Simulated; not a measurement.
λ, α²F and ρ(T) of BaPdAu in the AlB2 type. Symmetry: P-6m2, No. 187, hexagonal system. Conventional cell: a = 4.565 Å, b = 4.565 Å, c = 4.181 Å, α = 90.00°, β = 90.00°, γ = 120.00°. Nearest to Ba lie 6 Au at 3.36 Å and 6 Pd at 3.36 Å. Nearest to Au lie 3 Pd at 2.64 Å and 6 Ba at 3.36 Å. Nearest to Pd lie 3 Au at 2.64 Å and 6 Ba at 3.36 Å. Farther neighbours are not listed. The calculation used DFT LDA, scalar-relativistic, plane waves, PAW; PAW set soft_1, with cutoff 420 eV, 9×9×6 k-mesh, Methfessel-Paxton occupations, smearing width 0.2 eV, 12×12×12 scattering mesh, 3×3×2 q-mesh, PAW set soft 1 in one of its runs. The run is LDA, q 3×3×2, k 9×9×6, scattering 12×12×12, the coupling constant λ is 0.238 and the log mean phonon energy ħω_log is 7.15 meV. The states at the Fermi level are 0.564 states/eV/spin/cell. The resistivity at 300 K is 13.3, 13.3, 45.4 μΩ cm (xx, yy, zz), the Drude plasma energy is 4.49, 4.49, 2.86 eV (xx, yy, zz) and the resistivity times mean free path is 15.4, 15.4, 49.0 × 10⁻¹⁶ Ω m² (xx, yy, zz). The Hall coefficient at 300 K is -41, -41, -3.6 (field along x, y, z) × 10⁻¹¹ m³/C, the change between its two finest scattering meshes is λ 6 %, resistivity at 300 K 28 % and the time of that run is 21 min. It took 9 runs, 46 min in all on 4 threads of Arm Neoverse V1, shared host (the runs of this entry). On the last rung that gave a resistivity at the base settings (q 3×3×2, k 9×9×6, scattering 12×12×12), BaPdAu in the AlB2 type has λ = 0.24 and a phonon-limited resistivity of 24.0 μΩ cm at 300 K. The structure was built from a prototype and need not be the compound's stable phase. The program's warnings: eigensolver not converged. The resistivity is not converged: the component that moves most changes by 28 % between the two finest meshes at 300 K. No spin–orbit coupling, which matters for Au. The structure is a hand-built model. In the run quoted no mode is imaginary at the wavevectors of the 3×3×2 mesh; wavevectors off that mesh are interpolated. Only scattering by harmonic phonons counts; impurities, grain boundaries and thermal expansion are left out. The structure was built by hand as an ordered model, and its stability against other phases was not tested.

```xyz
3
Lattice="4.5648 0.0000 0.0000 -2.2824 3.9532 0.0000 0.0000 0.0000 4.1809" Properties=species:S:1:pos:R:3 pbc="T T T"
Ba    0.0000    0.0000    0.0000
Au    0.0000    2.6355    2.0904
Pd    2.2824    1.3177    2.0904
```

[Logs are printed without paths, hosts, clocks, repeated set-up lines and the standing remarks that a program may print on its own settings, such as how far it seeks lower states.]

[Hosts, paths, dates, database ids (printed as entryN), source tags and the programs' standing remarks are cut or masked in the printed files.]
